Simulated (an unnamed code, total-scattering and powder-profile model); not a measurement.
# Cell from a noisy scan: CuMoN2

Simulated profile: kinematic lines, pseudo-Voigt shape with a Gaussian part from the instrument and a Lorentzian part 0.9λ/(D cos θ) + 4ε tan θ from the sample; no absorption or asymmetry.

Set-up: Cu Kα1+Kα2 X-rays, λ = 1.5406 Å (Kα1); 5° to 65° in steps of 0.02°; instrument width H² = U tan²θ + V tan θ + W with U = 0.0282, V = -0.0053, W = 0.0076 deg²; strongest peak 30000 counts, Poisson noise, background 0.5 % of it at low angle. The phase is pure CuMoN2. A made-up structure: cell and coordinates come from a PBE relaxation of a made-up starting structure. Peaks picked from the smoothed scan:

| 2θ (°) | height | FWHM (°) |
| --- | --- | --- |
| 16.265 | 32.1 | 0.272 |
| 32.864 | 78.8 | 0.321 |
| 34.675 | 29.5 | 0.266 |
| 35.822 | 100.0 | 0.468 |
| 36.828 | 65.8 | 0.294 |
| 38.521 | 23.9 | 0.323 |
| 42.911 | 36.0 | 0.388 |
| 43.913 | 27.0 | 0.324 |
| 49.421 | 95.1 | 0.412 |
| 55.091 | 15.4 | 0.460 |
| 55.890 | 10.6 | 0.321 |
| 62.467 | 5.1 | 0.366 |
| 63.575 | 9.1 | 0.438 |

Picked widths are read at half the prominence, so those of peaks with close neighbours or at the end of the range are artefacts. Each line has a Kα2 partner, which isn't picked apart here.

**Task.** Index the well-separated peaks and refine the cell.

On orthorhombic axes (1/d² = h²/a² + k²/b² + l²/c²) the peaks free of neighbours at other d are 16.265° = 002, 32.864° = 004, 34.675° = 020, 36.828° = 111, 38.521° = 022, 42.911° = 023, 43.913° = 113, 49.421° = 114. Least squares on the picked positions gives a = 2.8594 Å, b = 5.1699 Å, c = 10.8927 Å, r.m.s. 0.0028° in 2θ. The other picked peaks are weak, overlap or lie at the end of the range, and are left out of the fit. Where Kα1 and Kα2 aren't resolved the maximum lies above the Kα1 position, which biases the cell low.

The simulation used a = 2.8611 Å, b = 5.1735 Å, c = 10.8992 Å in Cmcm, with crystallites of 40 nm and microstrain 0.001; 17 lines above 0.2 % of the strongest lie in the range and 13 maxima were picked. The fitted edges miss the true ones by up to 0.0065 Å.

All indices obey h+k=2n, so the lattice is C-centred (C). Further conditions: h0l: l=2n (conditions on zones mark glide planes, those on rows screw axes). Absences alone leave Cmc2_1, C2cm and Cmcm; intensities must choose among them. The listed lines don't settle it: they also obey conditions that the true group lacks (for one, hk0: k=2n), since the lines that break them are weak, overlapped or out of range. Groups such as C2ce, Cmce, C2me, Cm2e and Cmme, each with conditions of its own, can't be excluded from this list.

The run (unnamed code, cell relaxation, PBE, spin-polarised, CuMoN2, 8 atoms, k-mesh 10×10×3, cutoff 420 eV) took 96 s on 4 threads of Arm Neoverse V1, shared host.

[A formula made up here can match a known compound.]
